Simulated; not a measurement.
# Minibands of ZnS/BeTe superlattices, part 2 of 2

Aim: gap, minibands and decay constants of ZnS/BeTe superlattices of several periods. The crystals are ZnS zinc blende(111) and BeTe zinc blende(111), on a common net of side 4.002 Å (+3.9 % and +0.0 % against typed lattice constants near PBE's). Layer spacings come from each crystal relaxed along the normal on that net, and the joins take bond lengths estimated from both crystals. The stacks are then relaxed. The first steps treat the bulk crystals alone. r2SCAN has lattice constants of its own, so the true strain differs.

r2SCAN DFT, plane waves, PAW files (the session's first sound run).

So far, gap on path (eV): step 3 (the bulk crystal and its band edges, strain 0.0385, crystal ZnS zinc blende(111)) 2.11; step 5 (band edges, strain -0.0001, crystal BeTe zinc blende(111)) 2.37; step 7 (band edges of the superlattice, atomic layers of each crystal 8×4) 1.55.

**9. Relaxation, stack ZnS 4 / BeTe 4, atomic layers of each crystal 4×4**

This step: r2SCAN DFT, plane waves, PAW files.

System of this step: ZnS (4) / BeTe (4). The cell holds 8 atoms: 2 S, 2 Zn, 2 Te and 2 Be. Cell: a = 4.002 Å, b = 4.002 Å, c = 12.786 Å, α = 99.0°, β = 81.0°, γ = 120.0°. Regions: 0: ZnS, 4 atoms (2 S and 2 Zn); 1: BeTe, 4 atoms (2 Te and 2 Be). The structure's axis is c.

Input file input.yaml:

```yaml
crystal:
  lattice:
    - [4.002, 0.0, 0.0]
    - [-2.001, 3.4658336659, 0.0]
    - [2.001, -1.1552778886, 12.5755991358]
  atoms:
    - { symbol: S, position: [0.0, 0.0, 0.0] }
    - { symbol: Zn, position: [0.3152242345, 0.6847757655, 0.0543272964] }
    - { symbol: S, position: [0.2532229231, 0.7467770769, 0.2403312308] }
    - { symbol: Zn, position: [0.5684471576, 0.4315528424, 0.2946585272] }
    - { symbol: Te, position: [0.4971595185, 0.5028404815, 0.5085214446] }
    - { symbol: Be, position: [-0.1911281891, 0.1911281891, 0.5733845672] }
    - { symbol: Te, position: [-0.2560634046, 0.2560634046, 0.7681902138] }
    - { symbol: Be, position: [0.0556488879, 0.9443511121, 0.8330533364] }
kpoints:
  mp_grid: { grid: [8, 8, 2] }
scf:
  occupations: { method: fixed }
  max_iter: 120
hamiltonian:
  xc: r2scan
output:
  eigenvalues: false
  forces: true
relax:
  f_tol: 0.02
  max_steps: 40
```

Launch:

```
dft run input.yaml --threads 4 --pin off --max-ram 10240MiB --backend cpu --events-out ev --progress --plain --runs-dir out
```

The job ended after 73 s (4 threads of Intel Xeon Platinum 8488C (Sapphire Rapids), shared host; peak memory 1 GiB).

The steps of the relaxation:

| step | energy less that of the first step (eV) | largest force component (eV/Å) |
| --- | --- | --- |
| 1 | 0.0000 | 0.2048 |
| 2 | 0.0061 | 0.2998 |
| 3 | -0.0079 | 0.0474 |
| 4 | -0.0080 | 0.0452 |
| 5 | -0.0082 | 0.0239 |
| 6 | -0.0082 | 0.0031 |

Relaxation step 2 was tried and not accepted.

The atoms that moved most (Å):

| atom | dx | dy | dz | length |
| --- | --- | --- | --- | --- |
| Zn4 | 0.000 | 0.000 | 0.029 | 0.029 |
| Te7 | 0.000 | 0.000 | -0.025 | 0.025 |
| Be6 | 0.000 | 0.000 | -0.019 | 0.019 |
| Te5 | 0.000 | 0.000 | -0.018 | 0.018 |
| Zn2 | 0.000 | 0.000 | 0.014 | 0.014 |
| Be8 | 0.000 | 0.000 | 0.011 | 0.011 |
| S3 | 0.000 | 0.000 | 0.010 | 0.010 |

Numbers from this step:

| Quantity | Value |
| --- | --- |
| free energy | -22645.0502 eV |
| Fermi energy | 6.345 eV |

The largest force component on a free atom ends at 0.0031 eV/Å.

**10. Band edges of the superlattice, atomic layers of each crystal 4×4**

Another period, with its own band edges.

Input file input.yaml:

```yaml
crystal:
  lattice:
    - [4.002, 0.0, 0.0]
    - [-2.001, 3.4658336659, 0.0]
    - [2.001, -1.1552778886, 12.5755991358]
  atoms:
    - { symbol: S, position: [2.33302e-05, -2.33302e-05, -6.66096e-05] }
    - { symbol: Zn, position: [0.3148594835, 0.6851405165, 0.0554263858] }
    - { symbol: S, position: [0.2529736752, 0.7470263248, 0.2410955586] }
    - { symbol: Zn, position: [0.5676825476, 0.4323174524, 0.2969671534] }
    - { symbol: Te, position: [0.4976400245, 0.5023599755, 0.5070723758] }
    - { symbol: Be, position: [-0.190627974, 0.190627974, 0.5718756861] }
    - { symbol: Te, position: [-0.255395137, 0.255395137, 0.7661717771] }
    - { symbol: Be, position: [0.0553551778, 0.9446448222, 0.833924289] }
kpoints:
  mp_grid: { grid: [8, 8, 2] }
  band_path: { path: [VBM, CBM], npoints: 24 }
scf:
  occupations: { method: fixed }
  max_iter: 120
hamiltonian:
  xc: r2scan
output:
  eigenvalues: true
  write_potential: true
  write_density: true
  volumetric_format: npy
```

Elapsed: 54 s, on 4 threads; peak memory 1.1 GiB; 3.5 min of CPU time.

Numbers from this step:

```
gap on the k-mesh : 1.710 eV
gap on path       : 1.710 eV, by band count; negative where bands overlap
```

Levels at VBM (eV): -7.28, -7.28, -7.26, -7.21, -7.21, -6.91, -6.87, -6.87, -6.86, -6.86, -5.75, -3.53, -3.34, -1.99, -1.99, -1.50, -1.50, -0.64, -0.64, -0.46, 0.00, 0.00, 1.71, 2.27, 3.92, 4.23, 4.59, 4.59, 5.20, 5.20.

The searched edges give 1.71 eV, as on the mesh.

Between step 7 and this run (8 atoms and atomic layers of each crystal 4×4) the value for the gap on path moves from 1.55 eV to 1.71 eV.

**11. Minibands and complex bands along the stacking, atomic layers of each crystal 4×4**

This step: r2SCAN DFT, plane waves, PAW files; complex bands by layer matching along the plane's normal.

Edit input.yaml of step 10 so:

```diff
@@ -16,3 +16,2 @@
   mp_grid: { grid: [8, 8, 2] }
-  band_path: { path: [VBM, CBM], npoints: 24 }
 scf:
@@ -24,4 +23,6 @@
   eigenvalues: true
-  write_potential: true
-  write_density: true
-  volumetric_format: npy
+  transmission:
+    leads: [[0, 0]]
+    kpoints: [[0.0, 0.0], [0.5, 0.0]]
+    e_range: [-1.5, 3.21]
+    de: 0.07
```

Wall time 30 s (4 threads); peak memory 1.2 GiB.

This step gave:

```
decay constant at the filling level, zone centre          : 0.1512 Å⁻¹
decay constant at the filling level, slowest listed point : 0.1512 Å⁻¹
```

Lower lead, k parallel (0, 0); values up to 1.433 1/Å, a degenerate pair printed once or twice; energies at which all values exceed this have no row. Im kz of the slowest decaying states against energy, zero at the highest filled level on the SCF mesh:

| energy (eV) | decay 1 (Å⁻¹) | decay 2 (Å⁻¹) | decay 3 (Å⁻¹) | decay 4 (Å⁻¹) |
| --- | --- | --- | --- | --- |
| -1.50 | 0.0367 | 0.0792 | 0.0793 | 1.26 |
| -1.29 | 0.295 | 1.24 | - | - |
| -1.15 | 0.308 | 1.23 | 1.43 | - |
| -0.94 | 0.288 | 1.22 | 1.38 | - |
| -0.73 | 0.200 | 0.200 | 1.20 | 1.20 |
| -0.59 | 0.105 | 1.19 | 1.31 | - |
| -0.38 | 0.0534 | 0.234 | 1.17 | 1.27 |
| -0.17 | 0.0988 | 0.219 | 1.15 | 1.24 |
| -0.03 | 0.0259 | 0.0259 | 0.117 | 1.14 |
| 0.18 | 0.135 | 0.282 | 1.12 | 1.18 |
| 0.39 | 0.146 | 0.355 | 0.355 | 1.10 |
| 0.53 | 0.150 | 0.386 | 1.09 | 1.12 |
| 0.74 | 0.153 | 0.418 | 1.07 | 1.09 |
| 0.95 | 0.150 | 0.440 | 1.05 | 1.06 |
| 1.16 | 0.140 | 0.456 | 1.03 | 1.03 |
| 1.30 | 0.129 | 0.464 | 1.01 | 1.02 |
| 1.51 | 0.0989 | 0.471 | 1.00 | 1.00 |
| 1.72 | 0.475 | 0.979 | 1.05 | - |
| 1.86 | 0.476 | 0.965 | 1.02 | - |
| 2.07 | 0.475 | 0.792 | 0.942 | 1.12 |
| 2.28 | 0.314 | 0.471 | 0.919 | 1.13 |
| 2.42 | 0.150 | 0.467 | 0.623 | 0.904 |
| 2.63 | 0.173 | 0.458 | 0.625 | 0.879 |
| 2.84 | 0.192 | 0.447 | 0.447 | 0.593 |
| 2.98 | 0.202 | 0.439 | 0.564 | 0.836 |
| 3.19 | 0.214 | 0.423 | 0.510 | 0.809 |

Lower lead, k parallel (0.5, 0); values up to 1.433 1/Å, a degenerate pair printed once or twice; energies at which all values exceed this have no row. The Im kz of the slowest decaying states by energy, zero at the highest filled level on the SCF mesh:

| energy (eV) | decay 1 (Å⁻¹) | decay 2 (Å⁻¹) | decay 3 (Å⁻¹) | decay 4 (Å⁻¹) |
| --- | --- | --- | --- | --- |
| -1.430 | 0.160 | 0.296 | 1.09 | - |
| -1.220 | 0.0417 | 0.048 | 0.307 | 1.06 |
| -1.010 | 0.130 | 0.188 | 0.316 | 1.03 |
| -0.800 | 0.170 | 0.275 | 0.323 | 0.997 |
| -0.590 | 0.198 | 0.326 | 0.327 | 0.967 |
| -0.380 | 0.218 | 0.329 | 0.362 | 0.935 |
| -0.170 | 0.233 | 0.330 | 0.390 | 0.903 |
| -0.030 | 0.241 | 0.329 | 0.404 | 0.881 |
| 0.180 | 0.250 | 0.327 | 0.422 | 0.848 |
| 0.390 | 0.256 | 0.323 | 0.436 | 0.813 |
| 0.600 | 0.26 | 0.317 | 0.447 | 0.778 |
| 0.810 | 0.261 | 0.310 | 0.455 | 0.740 |
| 1.020 | 0.260 | 0.301 | 0.461 | 0.701 |
| 1.230 | 0.257 | 0.291 | 0.464 | 0.660 |
| 1.370 | 0.254 | 0.282 | 0.466 | 0.631 |
| 1.580 | 0.247 | 0.267 | 0.466 | 0.585 |
| 1.790 | 0.240 | 0.248 | 0.465 | 0.536 |
| 2.000 | 0.226 | 0.463 | 0.481 | - |
| 2.210 | 0.203 | 0.420 | 0.459 | - |
| 2.420 | 0.153 | 0.18 | 0.351 | 0.453 |
| 2.630 | 0.151 | 0.277 | 0.447 | - |
| 2.770 | 0.120 | 0.231 | 0.441 | - |
| 2.980 | 0.0321 | 0.168 | 0.432 | - |

At the listed wavevectors the last open channel is at -0.52 eV and the next at +1.72 eV on the grid, wider than the gap, since narrow bands can fall between grid energies. At +0.88 eV, the grid energy nearest the filling level (the middle of the gap on the SCF mesh), the slowest state at the listed wavevectors decays with κ = 0.151 Å⁻¹, its amplitude falling by e over 6.6 Å.

**12. Relaxation, stack ZnS 6 / BeTe 6, atomic layers of each crystal 6×6**

This step: r2SCAN DFT, plane waves, PAW files.

System of this step: ZnS (6) / BeTe (6). The cell holds 12 atoms: 3 S, 3 Zn, 3 Te and 3 Be. Cell: a = 4.002 Å, b = 4.002 Å, c = 18.863 Å, α = 90.0°, β = 90.0°, γ = 120.0°. Regions: 0: ZnS, 6 atoms (3 S and 3 Zn); 1: BeTe, 6 atoms (3 Te and 3 Be). The structure's axis is c.

Input file input.yaml:

```yaml
crystal:
  lattice:
    - [4.002, 0.0, 0.0]
    - [-2.001, 3.4658336659, 0.0]
    - [0.0, 0.0, 18.8633987037]
  atoms:
    - { symbol: S, position: [0.0, 0.0, 0.0] }
    - { symbol: Zn, position: [0.3333333333, 0.6666666667, 0.0362181976] }
    - { symbol: S, position: [0.3333333333, 0.6666666667, 0.1602208206] }
    - { symbol: Zn, position: [0.6666666667, 0.3333333333, 0.1964390182] }
    - { symbol: S, position: [0.6666666667, 0.3333333333, 0.3204416411] }
    - { symbol: Zn, position: [0.0, 0.0, 0.3566598387] }
    - { symbol: Te, position: [0.0, 0.0, 0.499235117] }
    - { symbol: Be, position: [0.3333333333, 0.6666666667, 0.5424771987] }
    - { symbol: Te, position: [0.3333333333, 0.6666666667, 0.6723476297] }
    - { symbol: Be, position: [0.6666666667, 0.3333333333, 0.7155897115] }
    - { symbol: Te, position: [0.6666666667, 0.3333333333, 0.8454601425] }
    - { symbol: Be, position: [0.0, 0.0, 0.8887022243] }
kpoints:
  mp_grid: { grid: [8, 8, 2] }
scf:
  occupations: { method: fixed }
  max_iter: 120
hamiltonian:
  xc: r2scan
output:
  eigenvalues: false
  forces: true
relax:
  f_tol: 0.02
  max_steps: 40
```

Elapsed: 58 s, on 4 threads; peak memory 1.4 GiB; 3.7 min of CPU time.

Step by step:

| step | energy less that of the first step (eV) | largest force component (eV/Å) |
| --- | --- | --- |
| 1 | 0.0000 | 0.1904 |
| 2 | 0.0053 | 0.2821 |
| 3 | -0.0073 | 0.0391 |
| 4 | -0.0075 | 0.0108 |

Relaxation step 2 was tried and not accepted.

The run keeps the 6 symmetry operations that it works with, so distortions that break them were not tested.

The atoms that moved most (Å):

| atom | dx | dy | dz | length |
| --- | --- | --- | --- | --- |
| Zn6 | 0.000 | 0.000 | 0.029 | 0.029 |
| Te11 | 0.000 | 0.000 | -0.022 | 0.022 |
| Te9 | 0.000 | 0.000 | -0.020 | 0.020 |
| Be8 | 0.000 | 0.000 | -0.020 | 0.020 |
| Be10 | 0.000 | 0.000 | -0.017 | 0.017 |
| Zn4 | 0.000 | 0.000 | 0.016 | 0.016 |
| Te7 | 0.000 | 0.000 | -0.016 | 0.016 |
| S5 | 0.000 | 0.000 | 0.015 | 0.015 |

The largest force component on a free atom ends at 0.011 eV/Å.

**13. Band edges of the superlattice, atomic layers of each crystal 6×6**

Input file input.yaml:

```yaml
crystal:
  lattice:
    - [4.002, 0.0, 0.0]
    - [-2.001, 3.4658336659, 0.0]
    - [0.0, 0.0, 18.8633987037]
  atoms:
    - { symbol: S, position: [0.0, 0.0, 7.88663e-05] }
    - { symbol: Zn, position: [0.3333333333, 0.6666666667, 0.0368157474] }
    - { symbol: S, position: [0.3333333333, 0.6666666667, 0.16075395] }
    - { symbol: Zn, position: [0.6666666667, 0.3333333333, 0.1972976558] }
    - { symbol: S, position: [0.6666666667, 0.3333333333, 0.3212432493] }
    - { symbol: Zn, position: [0.0, 0.0, 0.3581802314] }
    - { symbol: Te, position: [0.0, 0.0, 0.498395051] }
    - { symbol: Be, position: [0.3333333333, 0.6666666667, 0.5414273102] }
    - { symbol: Te, position: [0.3333333333, 0.6666666667, 0.6712714629] }
    - { symbol: Be, position: [0.6666666667, 0.3333333333, 0.7146789963] }
    - { symbol: Te, position: [0.6666666667, 0.3333333333, 0.8442926212] }
    - { symbol: Be, position: [0.0, 0.0, 0.8893563981] }
kpoints:
  mp_grid: { grid: [8, 8, 2] }
  band_path: { path: [VBM, CBM], npoints: 24 }
scf:
  occupations: { method: fixed }
  max_iter: 120
hamiltonian:
  xc: r2scan
output:
  eigenvalues: true
  write_potential: true
  write_density: true
  volumetric_format: npy
```

It took 70 s on 4 threads; peak memory 1.5 GiB; 4.5 min of CPU time.

The searched edges give 1.63 eV, as on the mesh.

For the gap on path, step 7 gave 1.55 eV; this run, with ZnS (6) / BeTe (6) and atomic layers of each crystal 6×6, gives 1.63 eV.

**14. Minibands and complex bands along the stacking, atomic layers of each crystal 6×6**

This step: r2SCAN DFT, plane waves, PAW files; complex bands by layer matching along the plane's normal.

Edit input.yaml of step 13 so:

```diff
@@ -20,3 +20,2 @@
   mp_grid: { grid: [8, 8, 2] }
-  band_path: { path: [VBM, CBM], npoints: 24 }
 scf:
@@ -28,4 +27,6 @@
   eigenvalues: true
-  write_potential: true
-  write_density: true
-  volumetric_format: npy
+  transmission:
+    leads: [[0, 0]]
+    kpoints: [[0.0, 0.0], [0.5, 0.0]]
+    e_range: [-1.5, 3.13]
+    de: 0.07
```

Run time: 28 s. Hardware: 4 threads; peak memory 1.6 GiB.

Lower lead, k parallel (0, 0); values up to 0.9554 1/Å, a degenerate pair printed once or twice; energies at which all values exceed this have no row. Table of Im kz of the slowest decaying states by energy, zero at the highest filled level on the SCF mesh:

| energy (eV) | decay 1 (Å⁻¹) | decay 2 (Å⁻¹) | decay 3 (Å⁻¹) | decay 4 (Å⁻¹) |
| --- | --- | --- | --- | --- |
| -1.430 | 0.140 | - | - | - |
| -1.220 | 0.0358 | 0.273 | - | - |
| -1.010 | 0.0413 | 0.249 | - | - |
| -0.800 | 0.183 | - | - | - |
| -0.590 | 0.222 | - | - | - |
| -0.380 | 0.0464 | 0.166 | - | - |
| -0.170 | 0.0960 | 0.240 | - | - |
| -0.030 | 0.114 | 0.180 | - | - |
| 0.180 | 0.132 | 0.312 | - | - |
| 0.390 | 0.143 | 0.374 | - | - |
| 0.600 | 0.148 | 0.411 | - | - |
| 0.810 | 0.148 | 0.436 | - | - |
| 1.020 | 0.141 | 0.454 | - | - |
| 1.230 | 0.126 | 0.466 | 0.924 | - |
| 1.370 | 0.109 | 0.471 | 0.893 | - |
| 1.580 | 0.0514 | 0.476 | 0.844 | - |
| 1.790 | 0.478 | 0.790 | - | - |
| 2.000 | 0.0529 | 0.477 | 0.716 | 0.942 |
| 2.210 | 0.473 | 0.724 | 0.919 | - |
| 2.420 | 0.143 | 0.466 | 0.677 | 0.895 |
| 2.630 | 0.217 | 0.457 | 0.585 | 0.871 |
| 2.770 | 0.267 | 0.449 | 0.518 | 0.854 |
| 2.980 | 0.356 | 0.391 | 0.435 | 0.827 |

At the listed wavevectors the last open channel is at -0.45 eV and the next at +1.65 eV on the grid, wider than the gap, since narrow bands can fall between grid energies. At +0.81 eV, the grid energy nearest the filling level (the middle of the gap on the SCF mesh), the slowest state at the listed wavevectors decays with κ = 0.148 Å⁻¹, its amplitude falling by e over 6.8 Å.

**15. The same cell, other settings**

This step: r2SCAN DFT, plane waves, PAW files; complex bands by layer matching along the plane's normal; changed: output.transmission.e_range = [-80, 80], output.transmission.de = 5.

This run repeats an earlier one, its twin (the minibands run), with two settings changed (output.transmission.e_range, output.transmission.de; files written aside). The setting was drawn as a possible misstep, on purpose.

Edit input.yaml of step 14 so:

```diff
@@ -30,3 +30,3 @@
     kpoints: [[0.0, 0.0], [0.5, 0.0]]
-    e_range: [-1.5, 3.13]
-    de: 0.07
+    e_range: [-80, 80]
+    de: 5
```

The job ended after 0.11 s (4 threads; peak memory 0.12 GiB).

The input was rejected at the start.

The program's message: “Error: inconsistent input (output.transmission.e_range, basis.ecutwfc): energies over 62 eV from the Fermi level are not served at this cutoff: ask for nearer ones, or raise it”

The change that led to it: output.transmission.e_range = [-80, 80] and output.transmission.de = 5.

**16. What came out**

* gap, 8+4 layers: 1.55 eV
* gap, 4+4 layers: 1.71 eV
* gap, 6+6 layers: 1.63 eV
* least decay at +0.78 eV, listed points, 8+4 layers: 0.150 Å⁻¹
* least decay at +0.88 eV, listed points, 4+4 layers: 0.151 Å⁻¹
* least decay at +0.81 eV, listed points, 6+6 layers: 0.148 Å⁻¹

**Reading.** The gap is smallest for 8+4 layers and largest for 4+4, a spread of 0.16 eV (1.55 to 1.71 eV). Only the first crystal's layer differs between these two. Thickening the first crystal alone, from 4 to 8 planes, takes the gap from 1.71 to 1.55 eV. r2SCAN still narrows gaps, if less than LDA and GGA do.

[Logs are printed without paths, hosts, clocks, repeated set-up lines and the standing remarks that a program may print on its own settings, such as how far it seeks lower states.]

[Hosts, paths, dates, database ids (printed as entryN), source tags and the programs' standing remarks are cut or masked in the printed files.]
